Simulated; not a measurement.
## Mg2Rh (I4/mmm): coupling and resistivity against added charge

Wanted: the effect of band filling on phonon scattering in Mg2Rh (I4/mmm). The first relaxation steps of the session are not shown, so no cell shown is the starting entry, unless a step says so.

Calculated with an electronic-structure code; DFT PBEsol, scalar-relativistic, plane waves, PAW; PAW set soft_1.

## 1. The cell after earlier relaxation steps

It takes space group I4/mmm (No. 139, tetragonal). Conventional cell: a = 3.166 Å, b = 3.166 Å, c = 10.056 Å, α = 90.00°, β = 90.00°, γ = 90.00°. Nearest to Mg lie 4 Rh at 2.66 Å and 1 Mg at 2.88 Å. Nearest to Rh lie 8 Mg at 2.66 Å. Farther neighbours are not listed.

## 2. Relaxing tightly for phonons

Residual forces and stress shift phonon frequencies, so the cell is relaxed again, with tight thresholds and the mesh and smearing of this input. Earlier relaxation steps are not shown.

Input file input.yaml:

```yaml
crystal:
  lattice:
    - [-1.582825991, 1.582825991, 5.0278021785]
    - [1.582825991, -1.582825991, 5.0278021785]
    - [1.582825991, 1.582825991, -5.0278021785]
  atoms:
    - { symbol: Mg, position: [0.6433017633, 0.6433017633, 0.0] }
    - { symbol: Mg, position: [0.3566982367, 0.3566982367, 0.0] }
    - { symbol: Rh, position: [0.0, 0.0, 0.0] }
kpoints:
  mp_grid: { grid: [12, 12, 12] }
hamiltonian:
  xc: pbesol
  pseudopotentials: { kind: paw, paw: { folder: soft_1 }, xc_functional: pbe }
scf:
  occupations: { method: methfessel_paxton, width: 0.2 }
output:
  forces: true
  stress: true
  eigenvalues: true
relax:
  adjacent_minimum: "off"
  f_tol: 0.001
  max_steps: 60
  cell: { stress_tol: 0.01 }
```

Launch:

```
dft run input.yaml --threads 4 --pin off --max-ram 12288MiB --backend cpu --events-out ev --progress --plain --runs-dir out
```

Numbers of over 12 decimals in the logs are rounded to 6 here.

What it wrote:

```text
[the first part of the log is left out]
  E_paw        = -4119.932398  (= ΣΔE_a)
  E_vpaw       = -373.562419  (= ΣTr[D̂ρ^β])
  E_aug_tail   = -0.000187  (compensation charges beyond the density's cutoff)
  E_ewald      = -3708.215998
  E_core_change = 0.393925  (= ΣΔE_core)
  E_smearing   = 0.002332  (= −TS)
  E_closure    = -0.000000  (closes the sum)
  Σ components = -10164.001095   (vs F -10164.001095, Δ=0.00e0)
--- Forces (eV/Å), atoms counted from 1 ---
  atom   1  Mg     0.00000000     0.00000000    -0.00023837
  atom   2  Mg     0.00000000    -0.00000000     0.00023837
  atom   3  Rh    -0.00000000     0.00000000    -0.00000000
  max |Σ_I F_I| component: 3.47e-18 eV/Å
--- Stress (GPa, compression-positive) ---
       -0.000464       0.000000       0.000000
        0.000000      -0.000464      -0.000000
        0.000000       0.000000       0.006527
  P = ⅓ Tr σ = 0.0019 GPa (0.019 kbar)
--- Band table (eV; the first three rows and the last of 163) ---
  k-point 0: bands = ["-66.6817", "-63.7426", "-63.7379", "-34.6112", "-34.6112", "-34.6047", "-30.7266", "-30.6774", "-30.6737", "-30.6737", "-30.6644", "-30.6644", "3.6219", "7.2138", "7.8747", "9.6647", "9.6647", "9.9645", "10.2116", "12.0882", "18.1425", "19.4171", "19.4171"]
  k-point 1: bands = ["-66.6811", "-63.7424", "-63.7379", "-34.6157", "-34.6156", "-34.6040", "-30.7253", "-30.6791", "-30.6750", "-30.6726", "-30.6671", "-30.6654", "3.8499", "7.3831", "7.9761", "9.1436", "9.5391", "10.0508", "10.6840", "12.1392", "17.1720", "18.6585", "18.8150"]
  k-point 2: bands = ["-66.6794", "-63.7418", "-63.7377", "-34.6281", "-34.6279", "-34.6019", "-30.7221", "-30.6823", "-30.6788", "-30.6737", "-30.6715", "-30.6681", "4.5147", "7.8416", "8.2823", "8.7025", "9.2087", "9.6157", "11.6852", "12.3216", "15.9515", "17.2569", "17.3868"]
  k-point 162: bands = ["-66.6817", "-63.7410", "-63.7396", "-34.6112", "-34.6112", "-34.6046", "-30.7060", "-30.6983", "-30.6736", "-30.6736", "-30.6645", "-30.6645", "4.8879", "5.3692", "7.8502", "8.6840", "9.7059", "9.7059", "10.2134", "16.4531", "18.0440", "18.0440", "19.0077"]
--- Relaxed structure (4 steps of the walk, 3 accepted, 1 SCFs on fresh bases) ---
  F+E_penalty+E_count = -10164.00109466 eV   max|allowed force component| = 2.384e-4 eV/Å   (the final SCF, on the basis selected at the relaxed cell)
  cell:  # Å, volume = 50.4361 Å³
    - [-1.581086, 1.581086, 5.043949]
    - [1.581086, -1.581086, 5.043949]
    - [1.581086, 1.581086, -5.043949]
  atoms:
    - { symbol: Mg, position: [0.643075, 0.643075, 0] }
    - { symbol: Mg, position: [0.356925, 0.356925, 0] }
    - { symbol: Rh, position: [0, 0, 0] }
```

It took 13 s on 4 threads of Arm Neoverse V1, shared host; peak memory 0.46 GiB; 51 s of CPU time.

Relaxation path:

| step | energy less that of the first step (eV) | largest force component (eV/Å) | pressure (GPa) | volume (Å³) |
| --- | --- | --- | --- | --- |
| 1 | 0.0000 | 0.0003 | -0.01 | 50.39 |
| 2 | -0.0001 | 0.0037 | 0.01 | 50.40 |
| 3 | 0.0000 | 0.0164 | -0.03 | 50.51 |
| 4 | -0.0001 | 0.0002 | 0.00 | 50.44 |
| 5 | -0.0001 | 0.0002 | 0.00 | 50.44 |

The log counts 1 steps on a newly chosen plane-wave basis, not all of them marked here; energy and pressure can jump at such steps. Relaxation step 3 was tried and not accepted.

| conventional cell, symmetrised | before | after | change |
| --- | --- | --- | --- |
| a (Å) | 3.166 | 3.162 | -0.1 % |
| b (Å) | 3.166 | 3.162 | -0.1 % |
| c (Å) | 10.056 | 10.088 | +0.3 % |
| volume (Å³/atom) | 16.80 | 16.81 | +0.1 % |

The relaxed structure:

```xyz
3
Lattice="-1.5811 1.5811 5.0439 1.5811 -1.5811 5.0439 1.5811 1.5811 -5.0439" Properties=species:S:1:pos:R:3 pbc="T T T"
Mg    0.0000    0.0000    6.4873
Mg    0.0000    0.0000    3.6006
Rh    0.0000    0.0000    0.0000
```

Numbers from this step:

```yaml
pressure: 0.001866 GPa
volume_per_atom: 16.81 Å³/atom
metallic_on_mesh: yes
gap_on_the_k_mesh: 0 eV
```

The largest force is now 2.4e-4 eV/Å and the largest stress component 0.0065 GPa, small enough for phonons.

## 3. Coupling and resistivity: q 3×3×3, k 9×9×9, scattering 16×16×16

Phonons, couplings and the Boltzmann equation in one run.

Input file input.yaml:

```yaml
crystal:
  lattice:
    - [-1.5810855009, 1.5810855009, 5.0439485232]
    - [1.5810855009, -1.5810855009, 5.0439485232]
    - [1.5810855009, 1.5810855009, -5.0439485232]
  atoms:
    - { symbol: Mg, position: [0.6430750043, 0.6430750043, 0.0] }
    - { symbol: Mg, position: [0.3569249957, 0.3569249957, 0.0] }
    - { symbol: Rh, position: [0.0, 0.0, 0.0] }
kpoints:
  mp_grid: { grid: [9, 9, 9] }
hamiltonian:
  xc: pbesol
  pseudopotentials: { kind: paw, paw: { folder: soft_1 }, xc_functional: pbe }
scf:
  occupations: { method: methfessel_paxton, width: 0.2 }
output:
  eigenvalues: true
phonons:
  method: dfpt
  qmesh: [3, 3, 3]
  temperatures: { t_max: 1000, t_step: 50 }
  qpath:
    path:
      - [[0.0, 0.0, 0.0], [0.0, 0.0, 0.5], [0.25, 0.25, 0.25], [0.0, 0.5, 0.0], [0.0, 0.0, 0.0], [0.5, 0.5, -0.5], [0.27456458, 0.72543542, -0.27456458]]
      - [[-0.27456458, 0.27456458, 0.27456458], [0.0, 0.0, 0.0]]
      - [[0.0, 0.0, 0.5], [-0.04912917, 0.04912917, 0.5]]
      - [[0.5, 0.5, -0.04912917], [0.5, 0.5, -0.5]]
    npoints: 10
  electrical_resistivity:
    mesh: [16, 16, 16]
    temperatures: [20.0, 50.0, 77.0, 100.0, 150.0, 200.0, 300.0, 400.0, 600.0, 800.0]
```

What it wrote:

```text
[...]
Crystal: 3 atoms, lattice volume = 50.436 Å³
Basis set: ecut = 420 eV, 1005 PW (Γ), exchange–correlation on 80×80×80 points (8 copies of the dense FFT grid, shifted against one another)
Bands: 23, of which v1, the nominal top of the filled ones, is band 19 counted from 1 (18 counted from 0)
Symmetry: 16 space group operations
k-points: 75 of 729
[...]
SCF iter   1: F=—  HF=-10167.590677 eV  |F-HF|=—  |Δ(HF+E_count)|=         —  Δρ=1.80e-1  dr2=2.57e1  ethr=3.10e-3  ⟨swp⟩=5.1  Hψ=7753  notcnv=0
[...]
SCF iter  12: F=-10163.993818 eV  HF=-10163.993818 eV  |F-HF|=0.00e0  |Δ(HF+E_count)|=  7.28e-12  S|Δr|=    0.00e0  Δρ=5.78e-8  dr2=1.31e-12  ethr=1.00e-12  ⟨swp⟩=5.7  Hψ=6915  notcnv=0
SCF 1 converged in 12 iterations: F = -10163.993818 eV  dr2 = 1.31e-12
[...]
phonons: the bands overlap, so this run is a metal and interpolates without the dipole-dipole term. If the crystal is really an insulator or semiconductor, its LO-TO splitting is missing
NSCF: frozen V_eff on 75 k-points
WARN: eigensolver did not converge in 5 slots of this pass, the one above among them; of largest residual over every band (k=46): 1 band(s) unlocked (lowest unlocked band 22, counted from 0; max residual 2.77e-4 eV among the unlocked bands, 2.77e-4 eV over every band); of lowest unlocked band (k=15): band 22
[...]
DFPT response loops at q = (0, 0, 0) (fractional): preconditioner auto → Kerker (q_TF=auto, 2.591 Å⁻¹) (partly filled bands, converged f_vac=0.000); β = 1.00, the filter's whole step (`scf.mixing.beta` (0.50) is not read by the response loops under this deck's `scf.mixing.preconditioner`; to damp them name `kerker` or `kerker_dos`, under which they read `scf.mixing.beta`, and type it under 1.00, their step now; both keys bind the ground state too); Broyden in place of MSR1
[...]
SCF iter   1: F=—  HF=-10167.590677 eV  |F-HF|=—  |Δ(HF+E_count)|=         —  Δρ=1.80e-1  dr2=2.57e1  ethr=3.10e-3  ⟨swp⟩=5.1  Hψ=7753  notcnv=0
[...]
SCF iter  12: F=-10163.993818 eV  HF=-10163.993818 eV  |F-HF|=1.82e-12  |Δ(HF+E_count)|=  7.28e-12  S|Δr|=    0.00e0  Δρ=5.79e-8  dr2=1.31e-12  ethr=1.00e-12  ⟨swp⟩=2.8  Hψ=3847  notcnv=0
SCF 2 converged in 12 iterations: F = -10163.993818 eV  dr2 = 1.31e-12
[...]
SCF converged after 12 iterations
Stability not checked: this state was not tested for a lower state beside it, because cold or Methfessel-Paxton smearing, or corrected tetrahedra, fill the levels in a way that the test cannot read (fill_not_monotonic; see scf.lower_state_search)
Free energy (F): -10163.993818 eV
[...]
Internal energy: -10163.993332 eV  (E = F + TS)
E sigma→0 (E₀):  -10163.993697 eV
Entropy (-TS):   -0.000486 eV (-0.162 meV/atom)
Fermi energy:    10.738738 eV
[...]
--- Band table (eV; the first three rows and the last of 75) ---
  k-point 0: bands = [... 15 lower, 9.6742, 9.6742, 9.9647, 10.2266, 12.0916, 18.1405, 19.4203, 19.4203]
  k-point 1: bands = [... 15 lower, 8.9814, 9.4561, 9.9442, 11.0064, 12.1853, 16.7397, 18.2211, 18.3447]
  k-point 2: bands = [... 15 lower, 8.6166, 8.9373, 9.3214, 12.3775, 12.5640, 15.2820, 16.2779, 16.6294]
  k-point 74: bands = [... 15 lower, 8.7409, 9.5958, 9.7296, 10.0920, 16.1551, 16.6995, 18.2889, 19.0018]
--- Phonons (Γ-DFPT): 4 representative perturbations + reference (Σ response iterations 16) ---
  ASR residual: 2.438e-5 → 0.000e0 eV/Å²; symmetrization residual: 6.117e-8 eV/Å²
  ASR residual per site (eV/Å²): 6.61e-6 6.61e-6 2.44e-5
  Γ frequencies (cm⁻¹): 0.00 0.00 0.00 200.91 237.92 237.92 242.91 242.91 323.53
--- Phonons (arbitrary-q DFPT): 6 irreducible q on the 3×3×3 mesh ---
  q = [0.0000, 0.0000, 0.0000] (star 1, of the zone-centre solve; hermiticity 1.78e-8, symmetrization 1.40e-13): -0.00 -0.00 0.00 200.91 237.92 237.92 242.91 242.91 323.53
  q = [0.0000, 0.0000, 0.3333] (star 4, 4 solved perturbations in 1260 linear systems a pass and spin channel, the states on 405 of 729 k-point pairs; hermiticity 3.64e-8, symmetrization 4.16e-13): 96.85 112.95 140.74 195.88 258.90 266.26 277.70 284.16 301.98
  q = [0.0000, 0.3333, 0.0000] (star 8, 6 solved perturbations on 405 of 729 k-point pairs; hermiticity 1.02e-7, symmetrization 5.51e-13): 84.03 117.61 123.30 194.16 217.50 234.69 257.03 292.27 313.48
[...]
sum rule: each row above includes the acoustic sum rule's correction from the zone centre's row sums; it moved no ω² by more than (0.27 cm⁻¹)²
  mesh force constants: q→R imaginary residual 0.00e0; ASR residual 2.438e-5 → 0.000e0 eV/Å²; symmetrization residual 7.105e-15 eV/Å²
  interpolated dispersion: 94 rows × 9 modes
  density of states and harmonic sums: on the 21×21×27 q-mesh, interpolated from the force constants of a 3×3×3 supercell (no non-analytic term)
  largest difference from the sums on the solved wave vectors: F 2.90e-2 eV, S 3.85e-5 and C_V 9.55e-6 eV/K
  zero-point energy: 0.115401 eV/cell   skipped modes (ω ≤ 0): 3   left out of the sums: 2.80e-5 of the cell's modes: C_V's classical limit lies that fraction below 3 k_B per atom; for a crystal, a wire or a layer, F and S can be off by more, and a phonons.interpolated_qmesh denser along its periods is the remedy for the sampling
--- Electrical resistivity: potentials and phonons of a 3×3×3 supercell ---
  scattering by harmonic phonons alone, with no dipole-dipole term; scattering by other electrons, impurities, surfaces and spin disorder is left out, and so is spin–orbit coupling
  the resistivity is that of a variational response, whose dependence on the energy is improved iteratively
  at the Fermi level of each mesh (of a tensor a third of its trace):
           mesh   spin    states/(eV spin)  plasma energy (eV)         λ      λ_tr    ħω_log (meV)
       16×16×16                     0.4732              5.3431    0.1631    0.1657          15.766
          8×8×8                     0.4695              5.0131    0.1647    0.1711          15.892
          4×4×4                     0.4993              4.7620    0.1457    0.1470          16.254
  resistivity on the deck's mesh, µΩ·cm:
     T (K)       trace/3  mesh converged            xx            yy            zz    lowest order   relaxation time
     20.00     2.7119e-2              no     2.4761e-2     2.4761e-2     3.1835e-2       4.5568e-2         3.5362e-2
     50.00     3.9449e-1              no     4.1145e-1     4.1145e-1     3.6057e-1       4.7500e-1         3.9224e-1
     77.00     9.7612e-1              no      1.0506e0      1.0506e0     8.2716e-1        1.0778e0         9.2549e-1
    100.00      1.5445e0              no      1.6786e0      1.6786e0      1.2764e0        1.6582e0          1.4623e0
    150.00      2.8505e0              no      3.1206e0      3.1206e0      2.3103e0        2.9829e0          2.7378e0
    200.00      4.1460e0              no      4.5466e0      4.5466e0      3.3448e0        4.3002e0          4.0222e0
    300.00      6.6393e0              no      7.2807e0      7.2807e0      5.3565e0        6.8554e0          6.4963e0
    400.00      9.0525e0              no      9.9184e0      9.9184e0      7.3206e0        9.3439e0          8.8854e0
    600.00      1.3792e1              no      1.5085e1      1.5085e1      1.1205e1        1.4249e1          1.3569e1
    800.00      1.8508e1              no      2.0217e1      2.0217e1      1.5092e1        1.9146e1          1.8226e1
  mean free path at 20 K (of a tensor a third of its trace): 6143 nm by what each carries, 5245 by the Fermi surface alone
[...]
Hall coefficient in a weak field at 50 K (a third of the trace): 1.265e-10 m³/C (as a tensor it moves by 35.3 % between the two finest meshes); by each state's relaxation time: 1.223e-10 m³/C; by a constant relaxation time: 7.265e-11 m³/C
[...]
the resistivity times a path that all electrons share, by the Fermi surface of the deck's mesh alone (a third of the trace): 1.380e-15 Ω·m²
  not converged in the mesh (λ_tr; the resistivity at 20 K by 12.52 %; the resistivity at 50 K by 18.80 %; the resistivity at 77 K by 21.06 %; the resistivity at 100 K by 22.44 %; the resistivity at 150 K by 24.82 %; the resistivity at 200 K by 26.36 %; the resistivity at 300 K by 28.08 %; the resistivity at 400 K by 28.73 %; the resistivity at 600 K by 28.87 %; the resistivity at 800 K by 28.67 %): between neighbour [...]
  vibrations of 27 cells: unjudged by the run; compare a larger repeat
  the changes of the potential over all sites missed a rigid shift's by 0.00 % (the site terms' by 0.00 %)
  at the force constants' own smearing the fine mesh and the k-points of their solves give squared frequencies that differ by 18.7 % of the larger at the most, at (0.3333, -0.3333, 0.3333)
```

It took 15 min on 4 threads; peak memory 3.7 GiB; 60 min of CPU time.

Reading the cycles: dr2 is the Hartree energy of the density residual (eV), the measure of convergence; HF is the Harris–Foulkes estimate of the energy, which meets the free energy F at convergence.

This step gave:

```
zero point energy                                                              : 0.1154 eV/cell
share of imaginary modes in the plain interpolation between solved wavevectors : 0
highest frequency, solved or plainly interpolated                              : 323.5 cm⁻¹
Debye temperature (second moment)                                              : 412 K
resistivity at 300 K                                                           : 6.639 μΩ cm, mean of the axes
coupling constant λ                                                            : 0.1631
density of states at the Fermi level                                           : 0.4732 states/eV a spin and cell
log mean phonon energy ħω_log                                                  : 15.77 meV
transport coupling constant λ_tr                                               : 0.1594, 0.1594, 0.1783 (xx, yy, zz)
Drude plasma energy                                                            : 4.9, 4.9, 6.134 eV (xx, yy, zz)
resistivity times mean free path                                               : 15.23, 15.23, 10.93 × 10⁻¹⁶ Ω m² (xx, yy, zz)
second-moment phonon energy ħω₂                                                : 22.89 meV, from the broadened α²F curve
```

Solved on the 3×3×3 mesh alone; all other wavevectors are interpolated. Phonon branches along the path, in cm⁻¹:

| point | branch 1 | branch 2 | branch 3 | branch 4 | branch 5 | branch 6 | branch 7 | branch 8 | branch 9 |
| --- | --- | --- | --- | --- | --- | --- | --- | --- | --- |
| Γ | 0 | 0 | 0 | 201 | 238 | 238 | 243 | 243 | 324 |
| halfway | 79 | 102 | 143 | 180 | 255 | 257 | 259 | 270 | 308 |
| X | 113 | 122 | 137 | 218 | 258 | 275 | 285 | 300 | 309 |
| halfway | 116 | 124 | 133 | 214 | 260 | 272 | 287 | 302 | 308 |
| P | 125 | 125 | 126 | 210 | 266 | 266 | 289 | 306 | 306 |
| halfway | 106 | 121 | 138 | 205 | 246 | 248 | 282 | 302 | 306 |
| N | 80 | 128 | 150 | 200 | 216 | 222 | 266 | 306 | 315 |
| halfway | 74 | 97 | 109 | 189 | 223 | 241 | 248 | 278 | 315 |
| Γ | 0 | 0 | 0 | 201 | 238 | 238 | 243 | 243 | 324 |
| halfway | 45 | 56 | 56 | 213 | 213 | 224 | 259 | 259 | 312 |
| M | 62 | 85 | 85 | 194 | 194 | 265 | 265 | 273 | 277 |
| halfway | 29 | 96 | 111 | 199 | 234 | 254 | 264 | 269 | 301 |
| S | 64 | 118 | 148 | 212 | 220 | 226 | 269 | 289 | 323 |
| jump to S0 | 64 | 118 | 148 | 212 | 220 | 226 | 269 | 289 | 323 |
| halfway | 88 | 102 | 116 | 178 | 229 | 233 | 253 | 278 | 316 |
| Γ | 0 | 0 | 0 | 201 | 238 | 238 | 243 | 243 | 324 |
| jump to X | 113 | 122 | 137 | 218 | 258 | 275 | 285 | 300 | 309 |
| halfway | 114 | 122 | 136 | 218 | 258 | 273 | 287 | 300 | 308 |
| R | 117 | 120 | 136 | 219 | 257 | 269 | 290 | 299 | 308 |
| jump to G | 117 | 120 | 136 | 219 | 257 | 269 | 290 | 299 | 308 |
| halfway | 48 | 111 | 129 | 224 | 240 | 244 | 267 | 287 | 297 |
| M | 62 | 85 | 85 | 194 | 194 | 265 | 265 | 273 | 277 |

The phonon branches as a text plot (rows in cm⁻¹; labels by their first letter):

```
    317 |*****            *************      **********
    303 |     ****************             **          ******
    290 |       *********     **       *  *   *****    *** ****
    276 |      ******    **     *       ***  *         *  ** ****
    263 |    ***********   ****  *    ***************  **   ** **
    249 |******         *      ******* *   **      **** *** ***
    236 |****            **   *******      ****    ****   ****
    222 |          *       ******    **       *****    ***  * *
    209 |        ** ******   *       **   *  ***             ***
    195 |**    **         ***********  ******   *    **        **
    182 |  ****                                  ****
    168 |
    155 |                  **                  *
    142 |    *******     **  *               ** *      *  **
    128 |         ******* *****                ****    **** *
    115 |   *  ******  ***    ***          ****   *    **  ***
    101 |     * **       *      *         ***      *     *   **
     88 |  * * *          ** ***        ***     *****     *    **
     74 |   * *             *   **     *       *   *
     61 |    *                   **   ****          **     *    *
     47 | ***                    **   *   *  **      *      *  *
     34 |  *                      ** *     **                **
     20 | *                        *
      7 |*                          *                 *
         Γ         X P      N       Γ   M     S|S    ΓR|G       M
```

The Eliashberg function α²F has structure finer than the step of the table below, so its rows give means over 2 meV, whole bins alone (the curve runs from 0.159 to 40.6 meV). Peaks (meV: height): α²F 14.2: 0.127, 17.7: 0.0659, 26.0: 0.0352, 36.8: 0.118, 38.1: 0.160; α²F tr 14.2: 0.173, 17.7: 0.0791, 36.8: 0.119, 38.1: 0.151.

The Eliashberg function α²F by phonon energy; means over each step:

| phonon energy (meV) | α²F | α²F tr |
| --- | --- | --- |
| 2 | 5.0e-4 | 3.2e-4 |
| 4 | 0.0127 | 0.0129 |
| 6 | 0.0128 | 0.0117 |
| 8 | 0.0167 | 0.0149 |
| 10 | 0.0313 | 0.0306 |
| 12 | 0.0524 | 0.0583 |
| 14 | 0.0894 | 0.117 |
| 16 | 0.0342 | 0.0384 |
| 18 | 0.0408 | 0.0492 |
| 20 | 0.00253 | 0.00329 |
| 22 | 0.00127 | 0.00104 |
| 24 | 0.0110 | 0.0107 |
| 26 | 0.0267 | 0.0263 |
| 28 | 0.0179 | 0.0161 |
| 30 | 0.0439 | 0.0348 |
| 32 | 0.0578 | 0.0477 |
| 34 | 0.0622 | 0.0508 |
| 36 | 0.0901 | 0.0836 |
| 38 | 0.133 | 0.121 |

Resistivity, by row:

| T (K) | ρ_xx (μΩ cm) | ρ_yy | ρ_zz | ρ by Ziman's lowest order, mean | ρ by relaxation times, mean | within 2 % of the coarser mesh |
| --- | --- | --- | --- | --- | --- | --- |
| 20 | 0.02476 | 0.02476 | 0.03183 | 0.04557 | 0.03536 | no |
| 50 | 0.4114 | 0.4114 | 0.3606 | 0.475 | 0.3922 | no |
| 77 | 1.051 | 1.051 | 0.8272 | 1.078 | 0.9255 | no |
| 100 | 1.679 | 1.679 | 1.276 | 1.658 | 1.462 | no |
| 150 | 3.121 | 3.121 | 2.31 | 2.983 | 2.738 | no |
| 200 | 4.547 | 4.547 | 3.345 | 4.3 | 4.022 | no |
| 300 | 7.281 | 7.281 | 5.356 | 6.855 | 6.496 | no |
| 400 | 9.918 | 9.918 | 7.321 | 9.344 | 8.885 | no |
| 600 | 15.09 | 15.09 | 11.2 | 14.25 | 13.57 | no |
| 800 | 20.22 | 20.22 | 15.09 | 19.15 | 18.23 | no |

(Continued in part 2 of 3.)

[Logs are printed without paths, hosts, clocks, repeated set-up lines and the standing remarks that a program may print on its own settings, such as how far it seeks lower states.]

[Hosts, paths, dates, database ids (printed as entryN), source tags and the programs' standing remarks are cut or masked in the printed files.]
